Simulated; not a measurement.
# HfS2/HfS2 (1T multilayer): band gap by G0W0 on PBE, part 2 of 2

How far does one-shot GW move the PBE gap of HfS2/HfS2 (1T multilayer)?

PBE, then G0W0 on it, plane waves, PAW. Known limits of the many-body steps: finite bands, screening cutoff and k mesh; no spin-orbit coupling in G0W0; screening cutoff under 40 eV in some runs.

So far. Step 2 (Relaxing the structure): The program's warnings for this run: band table not solved further. Step 3 (The PBE band structure): Over mesh and path the gap is 1.139 eV, from k = Γ to k = (0.500, 0.000, 0.000). The least direct gap found is 2.001 eV, at k = (0.250, 0.000, 0.000).

### Step 4. The quasiparticle correction

G0W0 replaces the xc potential by a self-energy built once from the orbitals of the start. Levels are corrected in the window of bands that the input names, at points of the mesh.

This step: G0W0 on PBE, plane waves, PAW; PAW set soft_1.

input.yaml

```yaml
crystal:
  lattice:
    - [3.616616676, 0.0, 0.0]
    - [-1.808308338, 3.1320819172, 0.0]
    - [0.0, 0.0, 40.6]
  atoms:
    - { symbol: Hf, position: [0.0, 0.0, 0.4287755738] }
    - { symbol: S, position: [0.3333333333, 0.6666666667, 0.4645419656] }
    - { symbol: S, position: [0.6666666667, 0.3333333333, 0.3929381299] }
    - { symbol: Hf, position: [0.0, 0.0, 0.5712244262] }
    - { symbol: S, position: [0.3333333333, 0.6666666667, 0.6070618701] }
    - { symbol: S, position: [0.6666666667, 0.3333333333, 0.5354580344] }
  periodic: [true, true, false]
kpoints:
  mp_grid: { grid: [6, 6, 1] }
hamiltonian:
  xc: pbe
  pseudopotentials: { kind: paw, paw: { folder: soft_1 } }
scf:
  occupations: { method: fixed }
  convergence: { dr2_threshold: 1.0e-10 }
gw:
  n_empty_bands: 611
  ecut_chi: 70.0
  qp_bands: [v2, c2]
  qp_kpoints: band_edges
  screening: { model: contour_deformation }
```

The run is started by

```sh
dft run input.yaml --threads 3 --pin off --max-ram 92160MiB --backend cuda --events-out ev --progress --plain --runs-dir out --devices 1 --max-vram 13GiB
```

Numbers of over 12 decimals in the logs are rounded to 6 here.

The program printed:

```text
GPUs: using 1 of 1 available (devices: 1).
[...]
GPU FFT provider: cuFFT
GPU libraries: cuBLAS 13.8.2, cuFFT 12.4.0, cuSOLVER 12.3.4
Crystal: 6 atoms, lattice volume = 459.898 Å³
Basis set: ecut = 420 eV, 8871 PW (Γ)
Bands: 46, of which v1, the nominal top of the filled ones, is band 38 counted from 1 (37 counted from 0)
Symmetry: 12 space group operations
[...]
k-points: 7 of 36
[...]
GPU buffer pool allocated for 180000 grid points (all kernels)
[...]
SCF iter   1: F=—  HF=-35063.762370 eV  |F-HF|=—  |Δ(HF+E_count)|=         —  Δρ=2.84e-2  dr2=5.95e0  ethr=3.10e-3  ⟨swp⟩=7.0  Hψ=1566  notcnv=0  defer=39
[...]
SCF iter  14: F=-35062.012416 eV  HF=-35062.012416 eV  |F-HF|=4.87e-10  |Δ(HF+E_count)|=  6.55e-11  Δρ=5.13e-8  dr2=1.21e-11  ethr=1.00e-12  ⟨swp⟩=3.6  Hψ=871  notcnv=0
SCF 1 converged in 14 iterations: F = -35062.012416 eV  dr2 = 1.21e-11
[...]
the band table was solved once the SCF had ended and its energy, with any forces and stress, was formed, with the checks that follow a solve (1826 applications of the Hamiltonian). They found nothing against the state; the energy, forces and stress were not computed again (output.eigenvalues in the input reference)
[...]
G₀W₀ screening: q 1/7
[... further progress lines ...]
SCF converged after 14 iterations
Free energy (F): -35062.012416 eV
[...]
Internal energy: -35062.012416 eV  (E = F + TS)
E sigma→0 (E₀):  -35062.012416 eV
Fermi energy:    -6.320521 eV
[...]
--- Band table (eV; the first three rows and the last of 7) ---
  k-point 0: bands = [... 34 lower, -6.4059, -6.4059, -6.3205, -6.3205, -4.3107, -4.3107, -4.2834, -4.2834, ... 4 higher]
  k-point 1: bands = [... 34 lower, -7.0803, -7.0085, -6.8931, -6.5506, -4.4491, -4.4261, -3.5250, -3.5141, ... 4 higher]
  k-point 2: bands = [... 34 lower, -7.5051, -7.4747, -7.3372, -7.0428, -4.9864, -4.9189, -2.6256, -2.5731, ... 4 higher]
  k-point 6: bands = [... 34 lower, -8.3465, -8.1517, -8.1517, -8.0209, -3.5916, -3.4826, -2.8496, -2.8496, ... 4 higher]
--- G₀W₀: contour deformation, 7 samples at zero and on the imaginary axis and 1 off it, 36 q-points, 611 empty bands' worth ---
  eigenvalues of the whole cell's RPA ε∞ on this k-mesh (on a slab, of 1 + 4πα/V) = 1.2270, 4.0996, 4.0996; static W/v taken at q = 0 is 0.415667
  bands read: the sum over 649 bands ends inside a degenerate multiplet in 1 slot, whose members it reads at an even weight; the widest, k=6: bands 649 to 650 (counted from 1) at 1/2 each
  gw.qp_kpoints: band_edges: 4 of 7 stored k-points solved, in 1 pass; an edge of the gap read off the rows below is read off those points alone
    valence top: of the k-points left out ik 4 came nearest to being solved in a further pass, in band 38 (counted from 1, as in the quasiparticle table): it holds the edge there only if its correction is more favourable than any solved in that band by at least 0.575 eV; those differ by 0.103 eV
    conduction bottom: of the k-points left out ik 5 came nearest to being solved in a further pass, in band 39 (counted from 1, as in the quasiparticle table): it holds the edge there only if its correction is more favourable than any solved in that band by at least 0.885 eV; those differ by 0.126 eV
    ik  band        ε_KS         Σx   Σc(E_QP)       V_xc       Z   E_QP_lin       E_QP  E_QP is
     0    37     -6.3205   -18.6552     1.8642   -16.3849  0.7359    -6.7310    -6.7267  root
     0    38     -6.3205   -18.6552     1.8642   -16.3849  0.7359    -6.7310    -6.7267  root
     0    39     -4.3107   -10.7408    -4.4539   -15.8693  0.7401    -3.6208    -3.6361  root
     0    40     -4.3107   -10.7408    -4.4539   -15.8693  0.7401    -3.6208    -3.6361  root
     1    37     -6.8931   -18.1711     1.8217   -15.9265  0.7318    -7.3211    -7.3160  root
     1    38     -6.5506   -18.1255     2.0414   -15.6517  0.7276    -6.9884    -6.9830  root
     1    39     -4.4491   -10.4582    -4.2105   -15.2927  0.7420    -3.8127    -3.8252  root
     1    40     -4.4261   -10.4575    -4.2434   -15.3287  0.7407    -3.7854    -3.7984  root
     2    37     -7.3372   -18.4048     2.1779   -15.7398  0.7266    -7.8323    -7.8243  root
     2    38     -7.0428   -18.1673     2.2200   -15.4885  0.7212    -7.5085    -7.5015  root
     2    39     -4.9864   -10.0675    -3.9213   -14.5548  0.7462    -4.4114    -4.4205  root
     2    40     -4.9189   -10.2427    -3.8739   -14.6908  0.7448    -4.3352    -4.3447  root
     3    37     -7.3695   -18.1399     2.3544   -15.2918  0.7175    -7.8720    -7.8631  root
     3    38     -7.3365   -18.6633     2.3376   -15.8162  0.7264    -7.8546    -7.8460  root
     3    39     -5.1812   -10.2197    -3.7382   -14.5062  0.7460    -4.6248    -4.6330  root
     3    40     -5.1078   -10.3718    -3.7041   -14.6338  0.7448    -4.5412    -4.5498  root
```

The job ended after 36 s (1 × NVIDIA H100 80GB HBM3 (shared by 6 runs) with 3 threads of AMD EPYC 7R13 (Zen 3), shared host; peak memory 2.4 GiB; 61 s of CPU time).

This step gave:

```
bands summed                                    : 649
plane waves in the screening matrix             : 661
q-points in the mesh                            : 36
G0W0 gap over the corrected points              : 2.094 eV
k of the valence top                            : 0, 0, 0
k of the conduction bottom                      : 0, -0.5, 0
starting gap on the mesh                        : 1.139 eV
Z at the valence top                            : 0.7359
Z at the conduction bottom                      : 0.7460
least direct G0W0 gap over the corrected points : 3.081 eV
```

Over 4 of 7 irreducible mesh points the G0W0 gap is 2.094 eV, from k = Γ to k = (0.000, -0.500, 0.000). The PBE gap of this run on the mesh is 1.139 eV. The two states that bound the G0W0 gap lie that far apart at the start, so the correction of the gap is 2.094 − 1.139 = +0.955 eV.

Labels follow the order of the start: v1 is the top filled band, c1 the lowest empty one; levels that stay degenerate share a row, the window can cut a multiplet, doubted levels are not marked in this list, bands outside the window were not corrected, and the list may be a part of the corrected levels. Levels before and after the correction, in eV, zero at the valence-band top of each column:

|  | conduction bottom | valence top |
| --- | --- | --- |
| Kohn-Sham | 1.14 | 0.00 |
| G0W0 | 2.09 | 0.00 |

|  | level | occupation | energy (eV) |
| --- | --- | --- | --- |
| Kohn-Sham | Γ v2-v1 | 2 | 0.000 |
| Kohn-Sham | Γ c1-c2 | 0 | 2.010 |
| Kohn-Sham | (0 -0.5 0) v2 | 2 | -1.049 |
| Kohn-Sham | (0 -0.5 0) v1 | 2 | -1.016 |
| Kohn-Sham | (0 -0.5 0) c1 | 0 | 1.139 |
| Kohn-Sham | (0 -0.5 0) c2 | 0 | 1.213 |
| G0W0 | Γ v2-v1 | 2 | 0.000 |
| G0W0 | Γ c1-c2 | 0 | 3.091 |
| G0W0 | (0 -0.5 0) v2 | 2 | -1.136 |
| G0W0 | (0 -0.5 0) v1 | 2 | -1.119 |
| G0W0 | (0 -0.5 0) c1 | 0 | 2.094 |
| G0W0 | (0 -0.5 0) c2 | 0 | 2.177 |

The parts of the quasiparticle energy for the two states that bound the G0W0 gap, in eV on the run's own scale (QP = start + Σx + Σc − Vxc, with Σc at the quasiparticle energy):

```csv
edge,k,band,start,Σx,Σc,Vxc,Z,QP
valence top,Γ,37,−6.321,−18.655,1.864,−16.385,0.736,−6.727
conduction bottom,"(0.000, -0.500, 0.000)",39,−5.181,−10.220,−3.738,−14.506,0.746,−4.633
```

### Step 5. Spin-orbit coupling in PBE

This run has two-component orbitals with spin-orbit coupling.

This step: DFT, PBE with spin-orbit coupling, plane waves, PAW; PAW set soft_1.

input.yaml, as its differences from that of step 4:

```diff
@@ -15,13 +15,25 @@
   mp_grid: { grid: [6, 6, 1] }
+  band_path:
+    path:
+      - [0.0, 0.0, 0.0]
+      - [0.5, 0.0, 0.0]
+      - [0.3333333333, 0.3333333333, 0.0]
+      - [0.25, 0.0, 0.0]
+    npoints: 1
 hamiltonian:
   xc: pbe
-  pseudopotentials: { kind: paw, paw: { folder: soft_1 } }
+  pseudopotentials: { kind: paw_fr, paw: { folder: soft_1 } }
 scf:
-  occupations: { method: fixed }
-  convergence: { dr2_threshold: 1.0e-10 }
-gw:
-  n_empty_bands: 611
-  ecut_chi: 70.0
-  qp_bands: [v2, c2]
-  qp_kpoints: band_edges
-  screening: { model: contour_deformation }
+  occupations: { method: fermi_dirac, width: 0.02 }
+  n_extra_bands: 12
+magnetization:
+  noncollinear: true
+  spin_orbit: true
+output:
+  eigenvalues: true
+  forces: true
+  stress: true
+  write_density: true
+  write_potential: true
+  elf: true
+  volumetric_format: npy
```

The program printed:

```text
[...]
GPUs: using 1 of 1 available (devices: 1).
[...]
non-collinear run that drives no moment, with spin-orbit: no starting moment large enough to seed its density (crystal.atoms[].spin), no starting occupations that ask for one, no magnetisation constraint and no magnetic field, so the semilocal B_xc is pinned to zero
[...]
GPU FFT provider: cuFFT
GPU libraries: cuBLAS 13.8.2, cuFFT 12.4.0, cuSOLVER 12.3.4
Crystal: 6 atoms, lattice volume = 459.898 Å³
Basis set: ecut = 420 eV, 8871 PW (Γ), exchange–correlation on 50×50×576 points (8 copies of the dense FFT grid, shifted against one another)
Bands: 88, of which v1, the nominal top of the filled ones, is band 76 counted from 1 (75 counted from 0)
Symmetry: 12 space group operations + 12 with time reversal
[...]
k-points: 7 of 36
Projection manifold: j_resolved (fully-relativistic pseudo-atomic orbitals)
[...]
GPU buffer pool allocated for 180000 grid points (all kernels)
[...]
SCF iter   1: F=—  HF=-35101.047589 eV  |F-HF|=—  |Δ(HF+E_count)|=         —  Δρ=2.85e-2  dr2=5.94e0  dr2_m=0.00e0 (ungated)  ethr=3.10e-3  |M|=0.00e0 ∫|m|=0.00e0 μB  |m|>n=0.0e0 m-floor=0.0e0 τ_xc=0.0e0  β_m=0.30  ⟨swp⟩=12.0  Hψ=2116  notcnv=0
[...]
spin=Noncollinear: Resta preconditioning applied to the charge; magnetization (m_x, m_y, m_z) channels mix plain (no charge-response kernel on spin).
[...]
Absolute magnetization: 0.0000 μB (∫|m|)
  site 0: m = (+0.0000, +0.0000, +0.0000) μB, |m| = 0.0000 μB  (R = 1.05 Å)
  site 1: m = (+0.0000, +0.0000, +0.0000) μB, |m| = 0.0000 μB  (R = 1.05 Å)
  site 2: m = (+0.0000, +0.0000, +0.0000) μB, |m| = 0.0000 μB  (R = 1.05 Å)
  site 3: m = (+0.0000, +0.0000, +0.0000) μB, |m| = 0.0000 μB  (R = 1.05 Å)
  site 4: m = (+0.0000, +0.0000, +0.0000) μB, |m| = 0.0000 μB  (R = 1.05 Å)
  site 5: m = (+0.0000, +0.0000, +0.0000) μB, |m| = 0.0000 μB  (R = 1.05 Å)
Free energy (F): -35099.322046 eV
[...]
Internal energy: -35099.322046 eV  (E = F + TS)
E sigma→0 (E₀):  -35099.322046 eV
Fermi energy:    -5.724880 eV
[...]
--- Forces (eV/Å), atoms counted from 1 ---
  atom   1  Hf    -0.00000000    -0.00000000    -0.07549407
  atom   2  S      0.00000000    -0.00000000    -0.04133540
  atom   3  S     -0.00000000     0.00000000    -0.07362257
  atom   4  Hf     0.00000000     0.00000000     0.07549407
  atom   5  S      0.00000000    -0.00000000     0.07362257
  atom   6  S      0.00000000     0.00000000     0.04133540
  max |Σ_I F_I| component: 2.89e-19 eV/Å
--- 2D stress c σ (N/m, compression-positive) ---
        2.367749       0.000000       0.000000
       -0.000000       2.367749       0.000000
        0.000000       0.000000       0.000000
  P = ½ c Tr σ = 2.3677 N/m
--- Band table (eV; the first three rows and the last of 7) ---
  k-point 0: bands = [... 72 lower, -6.3398, -6.3398, -6.2521, -6.2521, -4.3247, -4.3247, -4.3115, -4.3115, ... 8 higher]
  k-point 1: bands = [... 72 lower, -6.8917, -6.8917, -6.5406, -6.5406, -4.4466, -4.4466, -4.4244, -4.4244, ... 8 higher]
  k-point 2: bands = [... 72 lower, -7.3527, -7.3527, -7.0206, -7.0206, -4.9801, -4.9801, -4.9131, -4.9131, ... 8 higher]
  k-point 6: bands = [... 72 lower, -8.1469, -8.1469, -8.0003, -8.0003, -3.5945, -3.5945, -3.4910, -3.4910, ... 8 higher]
[key lines of the parts left out:]
SCF converged after 10 iterations
Magnetization: |M| = 0.0000 μB,  M = (+0.0000, +0.0000, +0.0000) μB
```

It took 12 s on 1 × NVIDIA H100 80GB HBM3 (shared by 6 runs) with 3 threads; peak memory 1.4 GiB.

Numbers from this step:

| Property | Result |
| --- | --- |
| gap | 1.077 eV |
| valence top at | Γ |
| conduction bottom at | M |
| least direct gap | 1.927 eV |
| cell height | 40.60 Å |
| thickness between outer atoms | 8.693 Å |
| ionisation potential (top face) | 6.252 eV |
| electron affinity (top face) | 5.175 eV |

Over mesh and listed points the gap is 1.077 eV, from k = Γ to k = (0.500, 0.000, 0.000). The least direct gap found is 1.927 eV, at k = Γ. PBE+SOC against PBE: 1.077 − 1.139 = −0.062 eV, with the same mesh, set of files (read in its fully relativistic form for the spin-orbit run) and cutoff, and both edges at the same k points. The spin-orbit run sees mesh and listed points alone, so its gap is an upper bound: the coupling can move an edge off these points, and the change over the zone, its sign included where it is small, is not known.

### Step 6. The runs together

Each gap is the least one over the points named; times are wall times on shared hosts, not benchmarks. A G0W0 time includes the run's own self-consistent start. Runs with listed points see these and the mesh alone, so an edge that moves elsewhere is missed. Rows marked * are further runs, not shown as steps, whose inputs differ from the G0W0 step on the same start in the columns given; solver thresholds can differ too. Symmetry makes (0.500, 0.000, 0.000) and (0.000, -0.500, 0.000) one point.

```csv
level,mesh,"files, cutoff","bands summed, screening",points,gap (eV),valence top,conduction bottom,least direct gap (eV),time
PBE,6×6×1,"soft_1 PAW, 420 eV",-,mesh and path,1.139,Γ,"(0.500, 0.000, 0.000)",2.001,6.2 s
PBE+SOC,6×6×1,"soft_1 PAW, 420 eV",-,mesh and listed points,1.077,Γ,"(0.500, 0.000, 0.000)",1.927,12 s
G0W0@PBE*,6×6×1,"soft_1 PAW, 420 eV","282, 38 eV",4 of 7 irreducible mesh points,2.023,Γ,"(0.000, -0.500, 0.000)",3.047,20 s
G0W0@PBE,6×6×1,"soft_1 PAW, 420 eV","649, 70 eV",4 of 7 irreducible mesh points,2.094,Γ,"(0.000, -0.500, 0.000)",3.081,36 s
```

### Step 7. Results

| Item | Value |
| --- | --- |
| PBE gap over mesh and path | 1.139 eV, from k = Γ to k = (0.500, 0.000, 0.000) |
| G0W0@PBE gap over 4 of 7 irreducible mesh points | 2.094 eV, from k = Γ to k = (0.000, -0.500, 0.000) |
| PBE+SOC gap over mesh and listed points | 1.077 eV |
| GW settings | 6×6×1 mesh, 611 empty bands, screening to 70 eV, PAW set soft_1 files |
| known limits | finite bands, screening cutoff and k mesh; no spin-orbit coupling in G0W0; screening cutoff under 40 eV in some runs |

Over 4 of 7 irreducible mesh points the G0W0 gap is 2.094 eV, from k = Γ to k = (0.000, -0.500, 0.000). The PBE gap of this run on the mesh is 1.139 eV. The two states that bound the G0W0 gap lie that far apart at the start, so the correction of the gap is 2.094 − 1.139 = +0.955 eV. The valence state moves by −6.727 − (−6.321) = −0.406 eV and the conduction state by −4.633 − (−5.181) = +0.548 eV, on the run's own scale; with 282 bands the edge states move by −0.104 and +0.780 eV, so the split between the edges depends on the bands and cutoff. Both edges that PBE shows over mesh and path lie at k points where levels were corrected. Levels at other points were not corrected, so a lower G0W0 gap elsewhere in the zone is not ruled out. From 282 bands and 38 eV to 649 bands and 70 eV the gap moves by 2.094 − 2.023 = +0.071 eV; bands and screening cutoff rise together, so their parts are not told apart. Two runs can't test a law of convergence, so the limit is not known. PBE+SOC against PBE: 1.077 − 1.139 = −0.062 eV, with the same mesh, set of files (read in its fully relativistic form for the spin-orbit run) and cutoff, and both edges at the same k points. The spin-orbit run sees mesh and listed points alone, so its gap is an upper bound: the coupling can move an edge off these points, and the change over the zone, its sign included where it is small, is not known. What spin-orbit coupling does to the G0W0 levels was not computed, so no sum with the G0W0 gap is formed. The G0W0 runs are scalar-relativistic. No pair of G0W0 runs that differ in the mesh alone is shown (6×6×1 is a supercell whose nearest images lie 22 Å apart), so the error from the mesh is not known here. G0W0 is shown with one set of atomic data (soft_1 PAW), so the error from the files is not known here. A screening cutoff under 40 eV is crude: G0W0@PBE with 282 bands at 38 eV.

[Paths, hosts, dates, memory and timing lines, banners, echoed tables and standing remarks are left out of the program output.]

[Logs are printed without paths, hosts, clocks, repeated set-up lines and the standing remarks that a program may print on its own settings, such as how far it seeks lower states.]

[Runs of the session that timed out or met a known fault of the program may be left out.]

[Cells called generated may have been cut or substituted from an entry of the Crystallography Open Database or the Materials Project.]

[Hosts, paths, dates, database ids (printed as entryN), source tags and the programs' standing remarks are cut or masked in the printed files.]
